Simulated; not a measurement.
# Calculated records

**Mo(110) / 4.5 Å / 2 layers Ta(110) / 4.5 Å / Mo(110) under bias**

The cell holds 24 atoms: 22 Mo and 2 Ta. Its edges and angles: a = 2.725 Å, b = 2.725 Å, c = 70.077 Å, α = 90.0°, β = 90.0°, γ = 109.5°. It derives from Mo and Ta. Regions: left lead, 11 atoms (11 Mo); right lead, 11 atoms (11 Mo); film, 2 atoms (2 Ta). Vacuum lies along c.

| Item | Value |
| --- | --- |
| method | plane-wave DFT, PBE, PAW files; density and current solved under bias between two reservoirs (Landauer), atoms on ideal sites |
| program | unnamed code |
| settings of one run | cutoff 420 eV, 8×8×1 k-mesh, Fermi-Dirac occupations, smearing width 0.1 eV, lead face Mo(110), film Ta(110), film layers 2, gap left 4.5 Å, gap right 4.5 Å |
| cost | 2 runs, 41 min in all on 4 threads of Arm Neoverse V1, shared host (the runs of this entry) |
| notes | The program’s warnings: xc potential rough in thin density. On every other k-point the current without the probe differs by up to 33 % (at 0.5 V), so the mesh isn’t converged. Spin-orbit coupling is left out, which matters for Ta. |
| conductance at 0 V, with the probe | 9.4e13 S/m² |
| current density at 0.5 V, with the probe | 5.18e13 A/m² |
| voltage drop at 0.5 V, with the probe | 0.436 V |

With the voltage probe the junction passes 5.2e13 A/m² at 0.5 V and has a conductance of 9.4e13 S/m² at 0 V. With 0.085 G0 per surface cell the junction lies between tunnelling and contact.

[Hosts, paths, dates, database ids (printed as entryN), source tags and the programs' standing remarks are cut or masked in the printed files.]
